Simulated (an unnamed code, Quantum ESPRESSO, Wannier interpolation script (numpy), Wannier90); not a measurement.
# free-standing square Fe monolayer, spacing 2.822 A: intrinsic Hall effects, part 2 of 3

How large a transverse current does the Berry curvature of free-standing square Fe monolayer, spacing 2.822 A drive, and how does it follow the filling?

Quantum ESPRESSO and Wannier90; PBEsol, plane waves, spinors with spin–orbit coupling; Wannier interpolation.

So far. Step 2 (SCF on spinors): The run ends ferromagnetic, in the typed pattern.

## Step 7: Check of the interpolation

Level of this step: PBEsol plane-wave DFT on spinors with spin-orbit coupling, PseudoDojo norm-conserving fully relativistic potentials; Wannier interpolation (Wannier90).

Before any sum the model is held against the path.

File w.win:

```
(the same file with)
geninterp = true
```

Launch:

```bash
> OMP_NUM_THREADS=1 postw90.x w > geninterp.out
```

Log:

```text
[excerpt: banners, tables of k-points and intermediate centres left out]
                                    SYSTEM
                                    ------
                              Lattice Vectors (Ang)
                    a_1     2.822000   0.000000   0.000000
                    a_2     0.000000   2.822000   0.000000
                    a_3     0.000000   0.000000  14.000000
                   Unit Cell Volume:     111.49158  (Ang^3)
                        Reciprocal-Space Vectors (Ang^-1)
                    b_1     2.226501   0.000000   0.000000
                    b_2     0.000000   2.226501   0.000000
                    b_3     0.000000   0.000000   0.448799
 *----------------------------------------------------------------------------*
 |   Site       Fractional Coordinate          Cartesian Coordinate (Ang)     |
 +----------------------------------------------------------------------------+
 | fe   1   0.00000   0.00000   0.50000   |    0.00000   0.00000   7.00000    |
 *----------------------------------------------------------------------------*
 *-------------------------------- POSTW90 -----------------------------------*
 |  Number of Wannier Functions               :                18             |
 |  Number of electrons per state             :                 1             |
 |  Scissor shift applied to conduction bands :             0.000             |
 |  Number of valence bands                   :       not defined             |
 |  Fermi energy (eV)                         :             0.000             |
 |  Output verbosity (1=low, 5=high)          :                 1             |
 |  Timing Level (1=low, 5=high)              :                 1             |
 |  Optimisation (0=memory, 3=speed)          :                 3             |
[... cut ...]
 *----------------------------------------------------------------------------*
 *----------------------------------------------------------------------------*
 *------------------------Generic Band Interpolation--------------------------*
 |  Compute Properties at given k-points      :                 T             |
 |  Calculate band gradients                  :                 F             |
 |  Write data into a single file             :                 T             |
 *----------------------------------------------------------------------------*
 *---------------------------------- K-MESH ----------------------------------*
 +----------------------------------------------------------------------------+
 |                    Distance to Nearest-Neighbour Shells                    |
 |                    ------------------------------------                    |
 |          Shell             Distance (Ang^-1)          Multiplicity         |
 |          -----             -----------------          ------------         |
 +----------------------------------------------------------------------------+
 | The b-vectors are chosen automatically                                     |
 | The following shells are used:                       1,  2                 |
 +----------------------------------------------------------------------------+
 |                        Shell   # Nearest-Neighbours                        |
 |                        -----   --------------------                        |
 |                          1               4                                 |
 |                          2               2                                 |
 +----------------------------------------------------------------------------+
 | Completeness relation is fully satisfied [Eq. (B1), PRB 56, 12847 (1997)]  |
 +----------------------------------------------------------------------------+
 |                  b_k Vectors (Ang^-1) and Weights (Ang^2)                  |
 |                  ----------------------------------------                  |
 |            No.         b_k(x)      b_k(y)      b_k(z)        w_b           |
 |            ---        --------------------------------     --------        |
 +----------------------------------------------------------------------------+
 |                           b_k Directions (Ang^-1)                          |
 |                           -----------------------                          |
 |            No.           x           y           z                         |
 |            ---        --------------------------------                     |
 +----------------------------------------------------------------------------+
 Reading restart information from file w.chk :
 written on   at 23:43:47 ... done
 *---------------------------------------------------------------------------*
 |                      Generic Band Interpolation routines                  |
 *---------------------------------------------------------------------------*
 |                                All done.                                  |
 *---------------------------------------------------------------------------*
 All done: postw90 exiting
```

Wannier model against the run's bands. The electronic bands at the labelled points (eV, zero at the Fermi level; # counts the bands kept):

| point | #5 | #6 | #7 | #8 | #9 | #10 | #11 | #12 |
| --- | --- | --- | --- | --- | --- | --- | --- | --- |
| Γ | -2.35 | -2.29 | -1.99 | -0.86 | 0.14 | 0.41 | 0.74 | 0.79 |
| halfway | -2.67 | -2.29 | -2.23 | -0.50 | -0.19 | 0.45 | 0.87 | 1.26 |
| X | -2.25 | -1.19 | -0.55 | 0.67 | 0.75 | 0.82 | 0.92 | 0.94 |
| halfway | -2.16 | -0.40 | -0.33 | 0.03 | 0.34 | 0.91 | 2.16 | 2.47 |
| M | -1.26 | -0.90 | -0.14 | -0.09 | 1.05 | 1.71 | 4.84 | 4.94 |
| halfway | -2.51 | -1.85 | -1.61 | -0.12 | -0.03 | 0.35 | 0.67 | 0.93 |
| Γ | -2.35 | -2.29 | -1.99 | -0.86 | 0.14 | 0.41 | 0.74 | 0.79 |

The same for DFT:

| point | #5 | #6 | #7 | #8 | #9 | #10 | #11 | #12 |
| --- | --- | --- | --- | --- | --- | --- | --- | --- |
| Γ | -2.35 | -2.29 | -1.99 | -0.86 | 0.14 | 0.41 | 0.74 | 0.79 |
| X | -2.25 | -1.17 | -0.56 | 0.53 | 0.69 | 0.75 | 0.92 | 0.94 |
| M | -1.26 | -0.91 | -0.14 | -0.08 | 1.07 | 1.70 | 4.37 | 4.47 |
| Γ | -2.35 | -2.29 | -1.99 | -0.86 | 0.14 | 0.41 | 0.74 | 0.79 |

Numbers from this step:

```yaml
miss_along_the_path_near_the_fermi_energy_r_m_s: 0.0352 eV
miss_along_the_path_near_the_fermi_energy_largest: 0.1697 eV
```

## Step 8: Hall conductivity by postw90

postw90 sums the same curvature point by point at zero temperature, here on a coarse mesh as a check of size and sign.

File w.win:

```
(the same file with)
berry = true
berry_task = ahc
berry_kmesh = 55 55 1
berry_curv_adpt_kmesh = 5
berry_curv_adpt_kmesh_thresh = 50
fermi_energy_min = -2.4834
fermi_energy_max = -0.4834
fermi_energy_step = 0.1
```

Launch:

```bash
> OMP_NUM_THREADS=1 mpirun -n 2 postw90.x w > ahc.out
```

Log:

```text
[excerpt: banners, tables of k-points and intermediate centres left out]
                                    SYSTEM
                                    ------
                              Lattice Vectors (Ang)
                    a_1     2.822000   0.000000   0.000000
                    a_2     0.000000   2.822000   0.000000
                    a_3     0.000000   0.000000  14.000000
                   Unit Cell Volume:     111.49158  (Ang^3)
                        Reciprocal-Space Vectors (Ang^-1)
                    b_1     2.226501   0.000000   0.000000
                    b_2     0.000000   2.226501   0.000000
                    b_3     0.000000   0.000000   0.448799
 *----------------------------------------------------------------------------*
 |   Site       Fractional Coordinate          Cartesian Coordinate (Ang)     |
 +----------------------------------------------------------------------------+
 | fe   1   0.00000   0.00000   0.50000   |    0.00000   0.00000   7.00000    |
 *----------------------------------------------------------------------------*
 *-------------------------------- POSTW90 -----------------------------------*
 |  Number of Wannier Functions               :                18             |
 |  Number of electrons per state             :                 1             |
 |  Scissor shift applied to conduction bands :             0.000             |
 |  Number of valence bands                   :       not defined             |
 |  Fermi energy     :      21 steps from   -2.483 to   -0.483 eV             |
 |  Output verbosity (1=low, 5=high)          :                 1             |
 |  Timing Level (1=low, 5=high)              :                 1             |
 |  Optimisation (0=memory, 3=speed)          :                 3             |
[... cut ...]
 ==========     0.0000    -0.0000  -365.7201
 Fermi energy (ev):   -1.4834
  Points triggering refinement:    0( 0.00%)
 AHC (S/cm)       x          y          z
 ==========     0.0000    -0.0000  -126.9138
 Fermi energy (ev):   -1.3834
  Points triggering refinement:    0( 0.00%)
 AHC (S/cm)       x          y          z
 ==========     0.0000    -0.0000   -64.8545
 Fermi energy (ev):   -1.2834
  Points triggering refinement:    0( 0.00%)
 AHC (S/cm)       x          y          z
 ==========     0.0000    -0.0000   -37.8294
 Fermi energy (ev):   -1.1834
  Points triggering refinement:    0( 0.00%)
 AHC (S/cm)       x          y          z
 ==========    -0.0000    -0.0000   -21.5782
 Fermi energy (ev):   -1.0834
  Points triggering refinement:    0( 0.00%)
 AHC (S/cm)       x          y          z
 ==========    -0.0000     0.0000    -7.7538
 Fermi energy (ev):   -0.9834
  Points triggering refinement:    0( 0.00%)
 AHC (S/cm)       x          y          z
 ==========    -0.0000     0.0000    -0.3286
 Fermi energy (ev):   -0.8834
  Points triggering refinement:    0( 0.00%)
 AHC (S/cm)       x          y          z
 ==========    -0.0000     0.0000     7.9851
 Fermi energy (ev):   -0.7834
  Points triggering refinement:    0( 0.00%)
 AHC (S/cm)       x          y          z
 ==========     0.0000    -0.0000     0.0928
 Fermi energy (ev):   -0.6834
  Points triggering refinement:    1( 0.03%)
 AHC (S/cm)       x          y          z
 ==========     0.0000     0.0000    38.0142
 Fermi energy (ev):   -0.5834
  Points triggering refinement:    8( 0.26%)
 AHC (S/cm)       x          y          z
 ==========     0.0000    -0.0000    92.9516
 Fermi energy (ev):   -0.4834
  Points triggering refinement:    0( 0.00%)
 AHC (S/cm)       x          y          z
 ==========     0.0000    -0.0000    53.1110
 All done: postw90 exiting
```

T = 0 K, mesh [55, 55, 1]. Anomalous Hall conductivity, xy against shift of the Fermi energy, zero at the Fermi energy typed for the model:

| shift of the Fermi energy (eV) | anomalous Hall conductivity, xy (e²/h) |
| --- | --- |
| -1.000 | -0.092 |
| -0.900 | -0.104 |
| -0.800 | -0.119 |
| -0.700 | -0.151 |
| -0.600 | -0.198 |
| -0.500 | -0.13 |
| -0.400 | -0.394 |
| -0.300 | -1.31 |
| -0.200 | -1.09 |
| -0.100 | -1.32 |
| 0.000 | -0.459 |
| 0.100 | -0.235 |
| 0.200 | -0.137 |
| 0.300 | -0.078 |
| 0.400 | -0.028 |
| 0.500 | -0.001 |
| 0.600 | 0.029 |
| 0.700 | 0 |
| 0.800 | 0.137 |
| 0.900 | 0.336 |
| 1.000 | 0.192 |

The scan is centred on the Fermi energy typed for the model. At zero temperature and on this coarse mesh it is a rough check: at zero shift it gives -0.459 against -0.712 from the script's dense sum, whose Fermi energy is moved by -32 meV.

(Part 2 of 3 ends here.)

[Logs and program files are shortened in this print: banners, set-up blocks, solver, clock and traceback lines can be left out without a mark of their own.]

[Logs are printed without paths, hosts, clocks, repeated set-up lines and the standing remarks that a program may print on its own settings, such as how far it seeks lower states.]

[Hosts, paths, dates, database ids (printed as entryN), source tags and the programs' standing remarks are cut or masked in the printed files.]

[Where a cell is said to come from a database of computed structures, the database is the Materials Project.]

[Lattice constants of own cells that a recipe calls measured were typed without a cited source.]

[This study's Quantum ESPRESSO runs used version 7.5.]
